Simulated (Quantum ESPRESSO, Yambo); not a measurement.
# SbSI (2H monolayer (Janus)): G0W0 with Yambo, start to end, part 2 of 3

Wanted: ground state, empty states, screening and self-energy for SbSI (2H monolayer (Janus)).

Quantum ESPRESSO 7.5 and Yambo 5.3.0; PBE and many-body steps on it, plane waves. Known limits of the many-body steps: not at the basis limit; no spin-orbit coupling.

So far. Step 2 (Ground state): The gap is indirect, with the least direct gap 0.74 eV higher. Step 3 (Bands along the symmetry lines): The gap is 1.163 eV, −0.037 eV from the run before at this level.

**4. Empty states on the mesh, 6×6×1 mesh, 144 bands**

Level of this step: DFT, PBE, plane waves, norm-conserving pseudopotentials (Quantum ESPRESSO).

The sums over transitions need many empty states on a uniform mesh; this step solves for them.

pw.in reads:

```
&control
  calculation = 'nscf'
  prefix = 'x'
  outdir = 'o'
  pseudo_dir = 'pseudo'
/
&system
  ibrav = 0
  nat = 3
  ntyp = 3
  ecutwfc = 88.0
  nbnd = 144
  force_symmorphic = .true.
/
&electrons
  conv_thr = 1e-9
  electron_maxstep = 80
  diago_full_acc = .true.
  diago_thr_init = 5e-6
/
ATOMIC_SPECIES
  Sb 121.76 Sb.upf
  S 32.06 S.upf
  I 126.9 I.upf
CELL_PARAMETERS angstrom
  3.9609937904 -0.0000000001 0.0000000000
  -1.9804968951 3.4303212467 0.0000000000
  0.0000000000 0.0000000000 16.0000000000
ATOMIC_POSITIONS crystal
  Sb 0.3333333333 0.6666666667 0.5167600143
  S 0.6666666667 0.3333333333 0.6090568416
  I 0.6666666667 0.3333333333 0.3741831442
K_POINTS automatic
  6 6 1 0 0 0
```

Run with:

```console
> OMP_NUM_THREADS=1 mpirun -n 4 pw.x -nk 4 -in pw.in > pw.out
```

Output:

```text
[banner, memory and clock lines left out]
Program PWSCF v.7.5 starts

     Atomic positions and unit cell read from directory:
     o/x.save/

     Message from routine setup:
     using ibrav=0 with symmetry is DISCOURAGED, use correct ibrav instead

     G-vector sticks info

     bravais-lattice index     =            0
     lattice parameter (alat)  =       7.4852  a.u.
     unit-cell volume          =    1467.0859 (a.u.)^3
     number of atoms/cell      =            3
     number of atomic types    =            3
     number of electrons       =        54.00
     number of Kohn-Sham states=          144
     kinetic-energy cutoff     =      88.0000  Ry
     charge density cutoff     =     352.0000  Ry
     Exchange-correlation= PBE
                           (   1   4   3   4   0   0   0)

     celldm(1)=   7.485193  celldm(2)=   0.000000  celldm(3)=   0.000000
     celldm(4)=   0.000000  celldm(5)=   0.000000  celldm(6)=   0.000000

     crystal axes: (cart. coord. in units of alat)
               a(1) = (   1.000000  -0.000000   0.000000 )
               a(2) = (  -0.500000   0.866025   0.000000 )
               a(3) = (   0.000000   0.000000   4.039390 )

     reciprocal axes: (cart. coord. in units 2 pi/alat)
               b(1) = (  1.000000  0.577350 -0.000000 )
               b(2) = (  0.000000  1.154701 -0.000000 )
               b(3) = ( -0.000000 -0.000000  0.247562 )
     Pseudo is Norm-conserving + core correction, Zval = 23.0
     Generated using ONCVPSP code by D. R. Hamann
     Using radial grid of 1434 points,  6 beta functions with:
     Pseudo is Norm-conserving + core correction, Zval =  6.0
     Generated using ONCVPSP code by D. R. Hamann
     Using radial grid of 1146 points,  6 beta functions with:
     Pseudo is Norm-conserving + core correction, Zval = 25.0
     Generated using ONCVPSP code by D. R. Hamann
     Using radial grid of 1188 points,  8 beta functions with:
     Sb               23.00   121.76000     Sb( 1.00)
     S                 6.00    32.06000     S ( 1.00)
     I                25.00   126.90000     I ( 1.00)

      6 Sym. Ops. (no inversion) found

   Cartesian axes

     site n.     atom                  positions (alat units)
         1        Sb     tau(   1) = (  -0.0000000   0.5773503   2.0873954  )
         2        S      tau(   2) = (   0.5000000   0.2886751   2.4602183  )
         3        I      tau(   3) = (   0.5000000   0.2886751   1.5114718  )

     number of k points=     7
                       cart. coord. in units 2pi/alat
        k(    1) = (   0.0000000   0.0000000   0.0000000), wk =   0.0555556
        k(    2) = (   0.0000000   0.1924501   0.0000000), wk =   0.3333333
        k(    3) = (   0.0000000   0.3849002   0.0000000), wk =   0.3333333
        k(    4) = (  -0.0000000  -0.5773503   0.0000000), wk =   0.1666667
        k(    5) = (   0.1666667   0.2886751   0.0000000), wk =   0.3333333
        k(    6) = (   0.1666667   0.4811252   0.0000000), wk =   0.6666667
        k(    7) = (   0.3333333   0.5773503   0.0000000), wk =   0.1111111

     Dense  grid:   163741 G-vectors     FFT dimensions: (  45,  45, 192)

     The potential is recalculated from file :
     o/x.save/charge-density

     Starting wfcs are   30 randomized atomic wfcs +  114 random wfcs

     Band Structure Calculation

     End of band structure calculation

          k = 0.0000 0.0000 0.0000 ( 20491 PWs)   bands (ev):

  -174.5793-144.7790-121.5458-121.5209-121.5209 -97.7404 -97.7404 -97.7184
   -44.2086 -44.2007 -44.2007 -44.1791 -44.1791 -29.4799 -29.4799 -29.4505
   -29.4447 -29.4447 -13.5204 -12.2362  -7.9002  -2.3631  -1.9323  -1.9323
    -0.9313  -0.1416  -0.1416   1.8398   2.0427   2.0427   5.1732   5.7390
[...]
[... 6 further rows ...]
[...]
k = 0.0000 0.1925 0.0000 ( 20399 PWs)   bands (ev):

  -174.5793-144.7790-121.5458-121.5209-121.5209 -97.7404 -97.7404 -97.7184
[...]
[... 6 further rows ...]
[...]
k = 0.0000 0.3849 0.0000 ( 20422 PWs)   bands (ev):

  -174.5793-144.7790-121.5458-121.5209-121.5209 -97.7405 -97.7404 -97.7184
[...]
[... 6 further rows ...]
    34.1869  34.3089  34.3799  34.7536  35.0934  35.5084  35.6607  35.7803
    36.0067  36.3951  36.5012  36.9287  37.1554  37.4532  37.5409  37.8242

          k =-0.0000-0.5774 0.0000 ( 20496 PWs)   bands (ev):

     [... further k-points ...]

     highest occupied, lowest unoccupied level (ev):    -0.1416    1.0214

     XML data file, pseudopotentials, collected wavefunctions
```

The job ended after 68 s (4 MPI ranks of Arm Neoverse V2, shared host; peak memory 1.4 GiB).

Numbers from this step:

```
gap                                                           : 1.163 eV
k of the valence top                                          : 0, 0, 0
k of the conduction bottom                                    : 0, -0.5, 0
least direct gap                                              : 1.960 eV
k points computed                                             : 7
lowest point of the top converged band, above the valence top : 36.87 eV
```

On this mesh the gap is 1.163 eV.

**5. Conversion and set-up**

This step: Yambo 5.3.0; conversion and set-up on PBE, plane waves, norm-conserving pseudopotentials.

The states are converted to the many-body program's format and the q mesh is built.

Run with:

```console
> (cd o/x.save; p2y > p2y.log; mv SAVE ../..); yambo > setup.log
```

Output:

```text
 Yambo, version 5.3.0

 [02] CORE Variables Setup
 =========================

  [02.01] Unit cells
  ==================

  Cell kind             :  HCP
  Atoms in the cell     :  Sb  S  I
  number of Sb atoms    :  1
  number of S  atoms    :  1
  number of I  atoms    :  1

  List of atomic masses
  Mass of Sb    :  121.7600
  Mass of S     :  32.06000
  Mass of I     :  126.9000

  List of atomic coordinates    : [cc]
  Sb1       : -0.24828E-09   4.3216       15.625      order 1
  S1       :   3.74260   2.16079  18.41521  order 2
  I1       :   3.74260   2.16079  11.31366  order 3

  Alat factors          :   7.48519   6.48237  30.23562 [a.u.]
  Direct lattice volume :   1467.09    [a.u.]
  Direct lattice vectors:  A[ 1 ]  A[ 2 ]  A[ 3 ]
   A[ 1 ]:   1.0000     -0.29152E-10   0.0000      [iru]
    7.4852     -0.18897E-09   0.0000      [cc]
   A[ 2 ]: -0.500000  1.000000  0.000000  [iru]
  -3.742597  6.482368  0.000000  [cc]
   A[ 3 ]:  0.000000  0.000000  1.000000  [iru]
    0.00000   0.00000  30.23562  [cc]

  Recip. lattice volume :  0.169077 [a.u.]
  Recip. lattice vectors:  B[ 1 ]  B[ 2 ]  B[ 3 ]
   B[ 1 ]:  1.000000  0.500000  0.000000  [iku]
   0.839415  0.484637 -0.000000  [cc]
   B[ 2 ]:  0.29152E-10   1.0000       0.0000      [iku]
   0.24470E-10  0.96927      -0.0000      [cc]
   B[ 3 ]:  0.000000  0.000000  1.000000  [iku]
  -0.000000 -0.000000  0.207807  [cc]

  [02.02] Symmetries
  ==================

  Inversion symmetry    : yes
  Spatial inversion     : no
  Inversion index       :   7
  K-space Time-reversal : yes
  Magnetic symmetries   : no
  Time-reversal derived K-space symmetries:   7  12
  Group table correct   : yes
  Symmetries units      :  [cc]

   [S  1]:   1.0000     -0.56723E-27   0.0000     -0.37587E-16   1.0000       0.0000       0.0000       0.0000       1.0000
   [S  2]: -0.500000  0.866025  0.000000 -0.866025 -0.500000  0.000000  0.000000  0.000000  1.000000
   [S  3]: -0.500000 -0.866025  0.000000  0.866025 -0.500000  0.000000  0.000000  0.000000  1.000000
   [S  4]:  -1.0000      0.50492E-10   0.0000      0.58304E-10   1.0000       0.0000       0.0000       0.0000       1.0000
   [S  5]:  0.500000  0.866025  0.000000  0.866025 -0.500000  0.000000  0.000000  0.000000  1.000000
   [S  6]:  0.500000 -0.866025  0.000000 -0.866025 -0.500000  0.000000  0.000000  0.000000  1.000000
   [S* 7]:  -1.0000      0.56723E-27  -0.0000      0.37587E-16  -1.0000      -0.0000      -0.0000      -0.0000      -1.0000
   [S* 8]:  0.500000 -0.866025 -0.000000  0.866025  0.500000 -0.000000 -0.000000 -0.000000 -1.000000
   [S* 9]:  0.500000  0.866025 -0.000000 -0.866025  0.500000 -0.000000 -0.000000 -0.000000 -1.000000
   [S*10]:   1.0000     -0.50492E-10  -0.0000     -0.58304E-10  -1.0000      -0.0000      -0.0000      -0.0000      -1.0000
   [S*11]: -0.500000 -0.866025 -0.000000 -0.866025  0.500000 -0.000000 -0.000000 -0.000000 -1.000000
[...]
K/Q-points units:
  rlu = crystal or reduced units; cc = cartesian coordinates; iku = interal k-units

  K [1]          [rlu]:  0.000000  0.000000  0.000000
         WF components:  20491
  K [2]          [rlu]:  0.56532E-27  0.16667       0.0000
         WF components:  20399
  K [3]          [rlu]: -0.48495E-27  0.33333       0.0000
         WF components:  20422
  K [4]          [rlu]: -0.10735E-27 -0.50000       0.0000
         WF components:  20496
  K [5]          [rlu]:  0.166667  0.166667  0.000000
         WF components:  20455
  K [6]          [rlu]:  0.166667  0.333333  0.000000
         WF components:  20459
  K [7]          [rlu]:  0.333333  0.333333  0.000000
         WF components:  20487

  [02.05] Energies & Occupations
  ==============================

  [X] === General ===
  [X] Electronic Temperature                        :  0.000000  0.000000 [eV K]
  [X] Bosonic    Temperature                        :  0.000000  0.000000 [eV K]
  [X] Finite Temperature mode                       : no
  [X] El. density                                   :  0.24839E+24 [cm-3]
  [X] Fermi Level                                   : -0.141599 [eV]

  [X] === Gaps and Widths ===
  [X] Conduction Band Min                           :  1.163032 [eV]
  [X] Valence Band Max                              :  0.000000 [eV]
  [X] Filled Bands                                  :  27
  [X] Empty Bands                                   :   28  144
  [X] Direct Gap                                    :  1.960087 [eV]
  [X] Direct Gap localized at k                     :   4
  [X] Indirect Gap                                  :  1.163032 [eV]
  [X] Indirect Gap between kpts                     :   1   4
  [X] Last valence band width                       :  0.797055 [eV]
  [X] 1st conduction band width                     :  0.965179 [eV]

  E @ K [1]:  [eV]
  -174.4377 -144.6374 -121.4041 -121.3793 -121.3793  -97.5988  -97.5988  -97.5768
[...]
occ @ K [1]
[...]
E @ K [2]:  [eV]
[...]
occ @ K [2]
[...]
E @ K [3]:  [eV]
[...]
occ @ K [3]
[...]
E @ K [4]:  [eV]
[...]
occ @ K [4]
[...]
E @ K [5]:  [eV]
[...]
occ @ K [5]
[...]
E @ K [6]:  [eV]
[...]
occ @ K [6]
[...]
E @ K [7]:  [eV]
[...]
occ @ K [7]
[...]
0.000000  0.000000  0.000000  0.000000  0.000000  0.000000  0.000000  0.000000
   0.000000  0.000000  0.000000  0.000000  0.000000  0.000000  0.000000  0.000000

 [03] Transferred momenta grid and indexing
 ==========================================

 IBZ Q-points                                      :   7
 BZ  Q-points                                      :   36

 K/Q-points units:
 rlu = crystal or reduced units; cc = cartesian coordinates; iku = interal k-units

 Q [1]          [rlu]:  0.000000  0.000000  0.000000
 Q [2]          [rlu]: -0.72336E-17  0.16667       0.0000
 Q [3]          [rlu]: -0.14467E-16  0.33333       0.0000
 Q [4]          [rlu]:  0.21701E-16 -0.50000       0.0000
 Q [5]          [rlu]:  0.166667  0.166667  0.000000
 Q [6]          [rlu]:  0.166667  0.333333  0.000000
 Q [7]          [rlu]:  0.333333  0.333333  0.000000

  [03.01] X indexes
  =================

   [03.01.01] Sigma indexes
   ========================

 [06] Game Over & Game summary
```

[end of part 2 of 3]

[Paths, hosts, dates, memory and timing lines, banners, echoed tables and standing remarks are left out of the program output.]

[Logs are printed without paths, hosts, clocks, repeated set-up lines and the standing remarks that a program may print on its own settings, such as how far it seeks lower states.]

[Runs of the session that timed out or met a known fault of the program may be left out.]

[Hosts, paths, dates, database ids (printed as entryN), source tags and the programs' standing remarks are cut or masked in the printed files.]
